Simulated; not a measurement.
# Simulated STM of Pt(111)-(2x2)-Br, fcc site, part 2 of 3

Aim: Tersoff-Hamann images and vacuum spectra of Pt(111)-(2x2)-Br, fcc site.

Plane-wave DFT, PBE, built-in PAW (the session's first sound run).

So far. Step 2 (Relaxing the slab): The work function of the upper face is 5.03 eV.

## Step 3: Images and spectra

This step: plane-wave DFT, PBE, built-in PAW; Tersoff-Hamann images.

In the Tersoff-Hamann model the current follows the density of the states between the Fermi level and the bias, at the tip's place. That density is a faint tail, so the mesh is dense, empty bands are added and converged tightly, and narrow windows give the spectrum.

The input, input.yaml:

```yaml
crystal:
  lattice:
    - [5.5437171645, 0.0, 0.0]
    - [2.7718585823, 4.8009998959, 0.0]
    - [0.0, 0.0, 25.8523260865]
  atoms:
    - { symbol: Pt, position: [0.0, 0.0, 0.3287905302] }
    - { symbol: Pt, position: [0.0, 0.5, 0.3287905302] }
    - { symbol: Pt, position: [0.5, 0.0, 0.3287905302] }
    - { symbol: Pt, position: [0.5, 0.5, 0.3287905302] }
    - { symbol: Pt, position: [0.1666666667, 0.1666666667, 0.4163344149] }
    - { symbol: Pt, position: [0.1666666667, 0.6666666667, 0.4163344149] }
    - { symbol: Pt, position: [0.6666666667, 0.1666666667, 0.4163344149] }
    - { symbol: Pt, position: [0.6666666667, 0.6666666667, 0.4163344149] }
    - { symbol: Pt, position: [0.3327911729, 0.3327911729, 0.5047906128] }
    - { symbol: Pt, position: [0.3327911729, 0.8344176542, 0.5047906128] }
    - { symbol: Pt, position: [0.8344176542, 0.3327911729, 0.5047906128] }
    - { symbol: Pt, position: [0.8333333333, 0.8333333333, 0.5094743245] }
    - { symbol: Pt, position: [-0.0027424695, -0.0027424695, 0.597257225] }
    - { symbol: Pt, position: [-0.0027424695, 0.505484939, 0.597257225] }
    - { symbol: Pt, position: [0.505484939, -0.0027424695, 0.597257225] }
    - { symbol: Pt, position: [0.5, 0.5, 0.5932974166] }
    - { symbol: Br, position: [0.1666666667, 0.1666666667, 0.6781962923] }
kpoints:
  mp_grid: { grid: [12, 12, 1] }
hamiltonian:
  xc: pbe
scf:
  occupations: { method: fermi_dirac, width: 0.05 }
  convergence: { dr2_threshold: 1.0e-09 }
  n_extra_bands: 33
efield:
  axis: 3
  dipole_correction: true
  ramp_position: 0.97
  ramp_width: 0.06
output:
  band_densities:
    - { e_range: [-0.3, 0] }
    - { e_range: [-1.0, 0] }
    - { e_range: [-2.0, 0] }
    - { e_range: [0, 0.3] }
    - { e_range: [0, 1.0] }
    - { e_range: [0, 2.0] }
    - { e_range: [-2.0, -1.8] }
    - { e_range: [-1.8, -1.6] }
    - { e_range: [-1.6, -1.4] }
    - { e_range: [-1.4, -1.2] }
    - { e_range: [-1.2, -1.0] }
    - { e_range: [-1.0, -0.8] }
    - { e_range: [-0.8, -0.6] }
    - { e_range: [-0.6, -0.4] }
    - { e_range: [-0.4, -0.2] }
    - { e_range: [-0.2, 0.0] }
    - { e_range: [0.0, 0.2] }
    - { e_range: [0.2, 0.4] }
    - { e_range: [0.4, 0.6] }
    - { e_range: [0.6, 0.8] }
    - { e_range: [0.8, 1.0] }
    - { e_range: [1.0, 1.2] }
    - { e_range: [1.2, 1.4] }
    - { e_range: [1.4, 1.6] }
    - { e_range: [1.6, 1.8] }
    - { e_range: [1.8, 2.0] }
  band_residual_tolerance: 0.0001
  dos: { projected: true, e_range: [-5, 4] }
  write_potential: true
  write_density: true
  volumetric_format: npy
```

On the command line:

```bash
$ dft run input.yaml --threads 4 --pin off --max-ram 12288MiB --backend cpu --events-out ev --progress --plain --runs-dir out
```

Numbers of over 12 decimals in the logs are rounded to 6 here.

What it wrote:

```text
[...]
Crystal: 17 atoms, lattice volume = 688.070 Å³
Basis set: ecut = 420 eV, 13479 PW (Γ)
Bands: 181, of which v1, the nominal top of the filled ones, is band 148 counted from 1 (147 counted from 0)
Symmetry: 6 space group operations
[...]
k-points: 19 of 144 (time reversal used)
[...]
SCF iter   1: F=—  HF=-203147.796028 eV  |F-HF|=—  |Δ(HF+E_count)|=         —  Δρ=9.42e-3  dr2=9.96e0  ethr=1.77e-3  p=0.041 e·Å  D=1.09e-2 V/Å  ΔV_dip=-0.28 eV  dr2_dipole=4.18e0  V_vac-E_F(+/−)=4.91/5.19 eV  ⟨swp⟩=7.5  Hψ=14574  notcnv=0  defer=188
[...]
SCF iter  15: F=-203147.711608 eV  HF=-203147.711608 eV  |F-HF|=3.20e-10  |Δ(HF+E_count)|=  1.46e-10  Δρ=8.84e-8  dr2=9.48e-11  ethr=1.00e-12  p=0.101 e·Å  D=2.66e-2 V/Å  ΔV_dip=-0.69 eV  dr2_dipole=1.53e-12  V_vac-E_F(+/−)=5.03/5.72 eV  ⟨swp⟩=19.8  Hψ=12512  notcnv=0
SCF 1 converged in 15 iterations: F = -203147.711608 eV  dr2 = 9.48e-11
[...]
SCF converged after 15 iterations
Free energy (F): -203147.711608 eV
[...]
Internal energy: -203147.441348 eV  (E = F + TS)
E sigma→0 (E₀):  -203147.576478 eV
Entropy (-TS):   -0.270260 eV (-15.898 meV/atom)
Fermi energy:    5.078264 eV
Dipole field:    D = 0.026647 V/Å  (p = 0.101324 e·Å, saw-weighted, corrected)
Work function:   Φ+ = 5.0311 eV   Φ− = 5.7199 eV
[...]
--- Band table (eV; the first three rows and the last of 19) ---
  k-point 0: bands = [... 144 lower, 5.3766, 5.4076, 5.5566, 5.5908, 5.5908, 5.6722, 5.6865, 5.6865, ... 29 higher]
  k-point 1: bands = [... 144 lower, 5.3304, 5.3872, 5.4143, 5.5093, 5.5207, 5.5350, 5.5568, 5.6065, ... 29 higher]
  k-point 2: bands = [... 144 lower, 5.1010, 5.1564, 5.1975, 5.2090, 5.2963, 5.3996, 5.4083, 5.4310, ... 29 higher]
  k-point 18: bands = [... 144 lower, 4.6574, 4.6814, 4.6909, 4.7466, 4.7776, 4.7831, 4.8283, 4.9020, ... 29 higher]
--- Band densities, each state counted as filled ---
  window                                       electrons  max residual (eV)  cut levels
  e_range: [-0.3, 0]                           10.000000             3.5e-6           0
  e_range: [-1, 0]                             26.236111             3.5e-6           0
  e_range: [-2, 0]                             50.222222             3.5e-6           0
  e_range: [0, 0.3]                             7.944444             1.1e-5           0
  e_range: [0, 1]                              13.152778             4.5e-5           0
  e_range: [0, 2]                              18.055556             4.5e-5           0
  e_range: [-2, -1.8]                           4.472222             1.3e-6           0
  e_range: [-1.8, -1.6]                         4.513889             1.4e-6           0
  e_range: [-1.6, -1.4]                         4.402778             1.4e-6           0
  e_range: [-1.4, -1.2]                         4.694444             1.3e-6           0
  e_range: [-1.2, -1]                           5.902778             1.3e-6           0
  e_range: [-1, -0.8]                           5.208333             1.3e-6           0
  e_range: [-0.8, -0.6]                         3.319444             1.2e-6           0
  e_range: [-0.6, -0.4]                         5.763889             1.3e-6           0
  e_range: [-0.4, -0.2]                         4.611111             1.4e-6           0
  e_range: [-0.2, 0]                            7.333333             3.5e-6           0
  e_range: [0, 0.2]                             5.791667             9.4e-6           0
  e_range: [0.2, 0.4]                           3.625000             1.1e-5           0
  e_range: [0.4, 0.6]                           1.597222             4.5e-5           0
  e_range: [0.6, 0.8]                           1.194444             4.0e-5           0
  e_range: [0.8, 1]                             0.944444             1.8e-5           0
  e_range: [1, 1.2]                             1.111111             1.5e-5           0
  e_range: [1.2, 1.4]                           1.097222             2.8e-5           0
  e_range: [1.4, 1.6]                           0.861111             2.5e-5           0
  e_range: [1.6, 1.8]                           0.916667             1.6e-5           0
  e_range: [1.8, 2]                             0.916667             2.5e-5           0
```

It took 80 s on 4 threads of Intel Xeon Platinum 8488C (Sapphire Rapids), shared host; peak memory 4 GiB; 5.2 min of CPU time.

In the SCF lines HF is the Harris–Foulkes energy and dr2 the Hartree energy of the density residual, in eV; the loop may stop once dr2 is under the threshold and the program's other checks hold. Hψ counts applications of the Hamiltonian.

Numbers from this step:

```
energy at zero smearing        : -203147.5765 eV
work function, upper face      : 5.031 eV
work function, lower face      : 5.720 eV
dipole along the normal        : 0.1013 e·Å
decay constant at -0.3 V       : 1.325 Å⁻¹
decay constant at -1 V         : 1.335 Å⁻¹
decay constant at -2 V         : 1.372 Å⁻¹
decay constant at +0.3 V       : 1.242 Å⁻¹
decay constant at +1 V         : 1.206 Å⁻¹
decay constant at +2 V         : 1.104 Å⁻¹
step between the vacuum levels : -0.6889 eV
```

Tip height over the top atom over a1 and a2. Constant current at the density 4.930e-06 e/Å^3, sample bias +0.3 V.

Ten even steps from '_' (2.78 Å) to '@' (3.91 Å):
```
++**##%%%%%%%%%%%%##**++==--........--==
==++**######%%######**++==--..______..--
--==++****########****++==--..________..
::--====++++******++++====--::..______..
..::::--====++++++++====--::::....____..
::::::::--------==--------::::::::......
----::::::::::::::::::::::::::::--------
======----::::..........::::----========
++++++====--::............::--====++++++
********++==--::....__....::--==++******
########**++++--::........::--++++**####
%%%%%%%%####**++==::......::==++**####%%
%%@@@@%%%%####**++--::....::--++**####%%
@@@@@@@@@@%%%%##**++--::::::--++**##%%%%
@@@@@@@@@@@@%%####++==--::::--==++####%%
@@@@@@@@@@@@@@%%##**++==--::--==++**##%%
%%@@@@@@@@@@@@%%%%##**==--::::--==**##%%
%%@@@@@@@@@@@@@@%%##**++==::::::==++**##
##%%@@@@@@@@@@@@%%##**++==--::::--==++**
**##%%%%@@@@@@%%%%##**++==--::..::--==++
```
Columns: a1 from 0 to 0.95; rows upwards: a2 from 0 to 0.95.

Tip height over the top atom over a1 and a2. Constant current at the density 3.821e-05 e/Å^3, sample bias +2 V.

Ten even steps from '0' (2.85 Å) to '9' (3.92 Å):
```
56788888876543111134
45677777776543210123
34556666665543110011
12345555555432110001
12233444444332211111
12222233333222221121
32222222222222222333
44332211111112233444
55543221000012234555
66655432100012345566
77776543210012345677
88887654321012345678
89988765432112345678
99999876543212345678
99999987654222245678
99999998765322235678
89999998875432234578
89999999876532223567
78999999876542222456
67889998876543111345
```
Columns: a1 from 0 to 0.95; rows upwards: a2 from 0 to 0.95.

Tip height over the top atom over a1 and a2. Constant current at the density 5.524e-06 e/Å^3, sample bias -1 V.

Ten even steps from '0' (2.78 Å) to '9' (3.85 Å):
```
67788888877653211235
56678888876653210123
34567777776543210012
23456666666543210001
12344555555443211111
22333444544433322222
33333333443333333333
54443333333333344455
66554433222233445566
77666543322233456667
88777654432234456777
88888765543234556788
99998876543333456788
99999887654333456788
99999988765433456788
99999998876433346788
99999999876543345678
89999999876543334567
88999999887643223467
78899999887653212356
```
Columns: a1 from 0 to 0.95; rows upwards: a2 from 0 to 0.95.

Tip height over the top atom over a1 and a2. Constant current at the density 8.110e-06 e/Å^3, sample bias -2 V.

Ten even steps from '_' (2.77 Å) to '@' (3.87 Å):
```
**####%%%%%%%%%%%%####**++--::....::--++
==****####%%%%%%####****==--::______::--
--==++**############**++==--::________::
::--==++++**********++++==--::..______..
..::--====++++++++++++====--::....____..
::::::----==============----::::::::::::
----------------------------------------
========----::::::::::::::----========++
****++++====--::::::::::::--====++++****
####****++++==--::::..::::--==++++****##
##########**++==--::::::::--==++**######
%%%%%%%%####**++==--::::::--==++**####%%
@@@@@@@@%%%%##**++==--::::--==++**##%%%%
@@@@@@@@@@%%%%##**++==--::--==++**##%%%%
@@@@@@@@@@@@%%%%##**++==----==++**##%%%%
@@@@@@@@@@@@@@%%####++==------==++####%%
@@@@@@@@@@@@@@@@%%##**++==----==++**##%%
%%@@@@@@@@@@@@@@%%##**++==--::--==++**##
##%%@@@@@@@@@@@@%%####**==--::::--==**##
####%%@@@@@@@@@@%%####**==--::..::--==**
```
Columns: a1 from 0 to 0.95; rows upwards: a2 from 0 to 0.95.

Density over a1 and a2. Constant height 3.5 Å over the top atom, sample bias -1 V.

Values in units of 1e-5 e/Å³, 12 rows by 16 columns, each cell a mean:
```
0.5 0.6 0.8 0.9 1.0 1.0 0.9 0.8 0.6 0.4 0.3 0.2 0.2 0.2 0.2 0.3
0.3 0.4 0.5 0.6 0.7 0.7 0.7 0.6 0.5 0.4 0.3 0.2 0.2 0.1 0.2 0.2
0.2 0.3 0.3 0.4 0.5 0.5 0.5 0.5 0.4 0.3 0.3 0.2 0.2 0.2 0.2 0.2
0.2 0.2 0.2 0.3 0.3 0.3 0.3 0.3 0.3 0.3 0.3 0.2 0.2 0.2 0.2 0.2
0.4 0.3 0.3 0.3 0.3 0.3 0.2 0.2 0.2 0.2 0.3 0.3 0.3 0.3 0.4 0.4
0.6 0.6 0.5 0.4 0.3 0.3 0.2 0.2 0.2 0.2 0.3 0.3 0.4 0.5 0.5 0.6
0.9 0.9 0.8 0.7 0.6 0.4 0.3 0.3 0.2 0.2 0.3 0.3 0.5 0.6 0.7 0.8
1.1 1.2 1.1 1.0 0.9 0.7 0.5 0.4 0.3 0.2 0.3 0.3 0.5 0.6 0.8 1.0
1.3 1.4 1.4 1.3 1.2 0.9 0.7 0.5 0.4 0.3 0.3 0.3 0.4 0.6 0.8 1.0
1.2 1.4 1.5 1.5 1.4 1.2 0.9 0.7 0.5 0.3 0.3 0.3 0.3 0.5 0.7 0.9
1.0 1.2 1.4 1.5 1.4 1.3 1.1 0.8 0.6 0.4 0.3 0.2 0.3 0.4 0.5 0.7
0.8 1.0 1.2 1.3 1.3 1.2 1.1 0.9 0.6 0.4 0.3 0.2 0.2 0.3 0.4 0.5
```
Columns: a1 from 0 to 0.95; rows upwards: a2 from 0 to 0.95.

The local density of states 4 A over the top atom by energy, zero at the Fermi level; values in e/(Å³ eV):

```csv
energy (eV),mean over the cell,over Br (atom 17),over Pt (atom 13)
-1.90,5.8e-7,1.5e-6,7.0e-7
-1.70,7.0e-7,2.4e-6,8.4e-7
-1.50,6.6e-7,2.3e-6,7.8e-7
-1.30,3.5e-7,1.1e-6,4.2e-7
-1.10,6.8e-7,1.9e-6,8.1e-7
-0.90,1.1e-6,2.9e-6,1.3e-6
-0.70,5.8e-7,1.2e-6,6.6e-7
-0.50,1.9e-6,5.6e-6,2.3e-6
-0.30,1.3e-6,3.5e-6,1.5e-6
-0.10,2.4e-6,4.7e-6,2.7e-6
0.10,5.1e-6,1.3e-5,5.9e-6
0.30,4.9e-6,1.4e-5,5.7e-6
0.50,4.5e-6,1.4e-5,5.5e-6
0.70,2.4e-6,7.0e-6,2.9e-6
0.90,6.1e-6,1.7e-5,7.3e-6
1.10,8.7e-6,2.5e-5,1.0e-5
1.30,4.2e-6,7.7e-6,4.6e-6
1.50,8.1e-6,1.6e-5,9.0e-6
1.70,6.3e-6,1.9e-5,7.6e-6
1.90,1.3e-5,2.4e-5,1.4e-5
```

States from 0 to 1 eV. Table of planar mean of the window's density by height over the top atom:

```csv
height over the top atom (Å),planar mean of the window's density (e/Å³)
1.50,0.00171
1.75,9.7e-4
2.00,5.5e-4
2.25,3.1e-4
2.50,1.7e-4
2.75,9.4e-5
3.00,5.1e-5
3.25,2.8e-5
3.50,1.5e-5
3.75,8.4e-6
4.00,4.6e-6
4.25,2.5e-6
4.50,1.4e-6
4.75,7.6e-7
5.00,4.2e-7
5.25,2.3e-7
5.50,1.3e-7
5.75,7.0e-8
6.00,3.9e-8
6.25,2.2e-8
6.50,1.2e-8
6.75,6.6e-9
```

Projected DOS per atom over height of the atomic layer and energy from the Fermi level. Layers: Pt4 Pt4 Pt4 Pt4 Br from below.

Values in states/eV, 22 rows by 5 columns, each cell a mean:
```
0.16 0.18 0.19 0.18 0.07
0.15 0.20 0.19 0.17 0.07
0.15 0.20 0.20 0.16 0.09
0.27 0.26 0.26 0.27 0.11
0.17 0.18 0.18 0.18 0.10
0.29 0.24 0.24 0.29 0.17
0.29 0.26 0.25 0.29 0.21
0.32 0.24 0.24 0.32 0.27
0.62 0.47 0.49 0.60 0.36
1.58 1.92 1.84 1.56 0.66
1.95 1.88 1.70 1.44 0.58
1.54 1.05 1.06 1.54 0.39
2.03 1.33 1.17 2.02 0.39
1.59 1.07 1.27 1.63 0.34
1.69 1.11 1.39 1.67 0.62
1.52 1.00 1.07 1.50 0.58
2.13 1.28 1.35 1.52 0.77
2.29 1.92 1.83 2.00 0.62
1.78 1.79 1.79 1.71 0.76
1.09 1.50 1.67 1.36 1.96
1.15 1.37 1.63 1.48 2.25
0.90 1.07 0.99 1.26 0.72
```
Columns: height of the atomic layer (Å) from 8.5 to 17.5; rows upwards: energy from the Fermi level (eV) from -4.97 to 3.92.

Band density in the ca plane at fractional y = 0.167, with atoms of Pt and Br within 0.2 Å of it.

Values in Å⁻³, 8 rows by 16 columns, each cell a mean:
```
0.06 0.01 0.01 0.01 0.07 0.04 0.03 0.04 0.00 0.01 0.00 0.00 0.00 0.00 0.00 0.00
0.02 0.03 0.13 0.03 0.03 0.01 0.01 0.02 0.00 0.00 0.00 0.00 0.00 0.00 0.00 0.00
0.00 0.06 0.26 0.06 0.00 0.00 0.00 0.00 0.00 0.00 0.00 0.00 0.00 0.00 0.00 0.00
0.02 0.04 0.15 0.04 0.02 0.01 0.01 0.02 0.00 0.00 0.00 0.00 0.00 0.00 0.00 0.00
0.06 0.01 0.01 0.01 0.07 0.04 0.03 0.04 0.00 0.01 0.00 0.00 0.00 0.00 0.00 0.00
0.02 0.03 0.12 0.03 0.02 0.01 0.01 0.02 0.01 0.03 0.01 0.00 0.00 0.00 0.00 0.00
0.00 0.07 0.25 0.07 0.00 0.00 0.00 0.00 0.01 0.01 0.01 0.00 0.00 0.00 0.00 0.00
0.02 0.03 0.13 0.03 0.02 0.01 0.01 0.02 0.01 0.03 0.01 0.00 0.00 0.00 0.00 0.00
```
Columns run along c (16.0 Å, from fractional 0.33 to 0.95 of the cell), rows up along a (5.5 Å). Atoms in or near the plane, at fractional coordinates: Pt at (0.42, 0.17), Pt at (0.42, 0.67), Br at (0.68, 0.17).

Band density in the ca plane at fractional y = 0.167, with atoms of Pt and Br within 0.2 Å of it.

Ten steps, logarithmic in the rise over the least value, from '0' (-0.01 Å⁻³) to '9' (0.56 Å⁻³), each cell a mean:
```
77642344334677643467753234432211111111111111
77633444324677643467754222222111111111111111
65435787643566533456553222211111111111111111
44336999853344322334433221111111111111111111
33247999963223222233332221111111111111111111
33347999963233322233333221111111111111111111
55435899753455432345543221111111111111111111
77533566433677643467654222221111111111111111
77642343324688743567764223322211111111111111
76533566534677643466653345442211111111111111
54335888753455532345433456543211111111111111
33347999863233322233323454543221111111111111
33247999963223322223223440443221111111111111
44336999853344432344433456553221111111111111
66434677643566543456643356543211111111111111
```
Columns run along c (16.0 Å, from fractional 0.33 to 0.95 of the cell), rows up along a (5.5 Å). Atoms in or near the plane, at fractional coordinates: Pt at (0.42, 0.17), Pt at (0.42, 0.67), Br at (0.68, 0.17).

Band density in the ca plane at fractional y = 0.167, with atoms of Pt and Br within 0.2 Å of it.

Values in Å⁻³, 8 rows by 16 columns, each cell a mean:
```
0.32 0.05 0.07 0.05 0.31 0.13 0.17 0.28 0.04 0.03 0.01 0.00 0.00 0.00 0.00 0.00
0.12 0.11 0.48 0.12 0.13 0.07 0.08 0.13 0.03 0.00 0.00 0.00 0.00 0.00 0.00 0.00
0.03 0.22 0.87 0.22 0.02 0.02 0.03 0.04 0.02 0.00 0.00 0.00 0.00 0.00 0.00 0.00
0.12 0.13 0.53 0.13 0.11 0.06 0.08 0.13 0.03 0.00 0.00 0.00 0.00 0.00 0.00 0.00
0.32 0.05 0.07 0.05 0.32 0.13 0.17 0.28 0.04 0.03 0.01 0.00 0.00 0.00 0.00 0.00
0.13 0.11 0.47 0.12 0.13 0.07 0.08 0.11 0.06 0.12 0.02 0.00 0.00 0.00 0.00 0.00
0.03 0.23 0.85 0.23 0.02 0.02 0.02 0.02 0.06 0.06 0.03 0.00 0.00 0.00 0.00 0.00
0.12 0.12 0.51 0.13 0.11 0.06 0.07 0.10 0.06 0.12 0.02 0.00 0.00 0.00 0.00 0.00
```
Columns run along c (16.0 Å, from fractional 0.33 to 0.95 of the cell), rows up along a (5.5 Å). Atoms in or near the plane, at fractional coordinates: Pt at (0.42, 0.17), Pt at (0.42, 0.67), Br at (0.68, 0.17).

By hand: a state at energy E under a flat barrier decays with κ = 0.512 √(barrier in eV) Å⁻¹. For the window at +0.3 V the mean barrier is 5.03 − (+0.15) = 4.88 eV, so κ = 1.13 Å⁻¹ for states at the zone centre; the fit gives 1.24 Å⁻¹. It is larger, as for states with momentum along the surface, which decay faster.

Over the biases and setpoints the corrugation runs from 1.1 to 1.3 Å.

[end of part 2 of 3]

[Logs are printed without paths, hosts, clocks, repeated set-up lines and the standing remarks that a program may print on its own settings, such as how far it seeks lower states.]

[Hosts, paths, dates, database ids (printed as entryN), source tags and the programs' standing remarks are cut or masked in the printed files.]
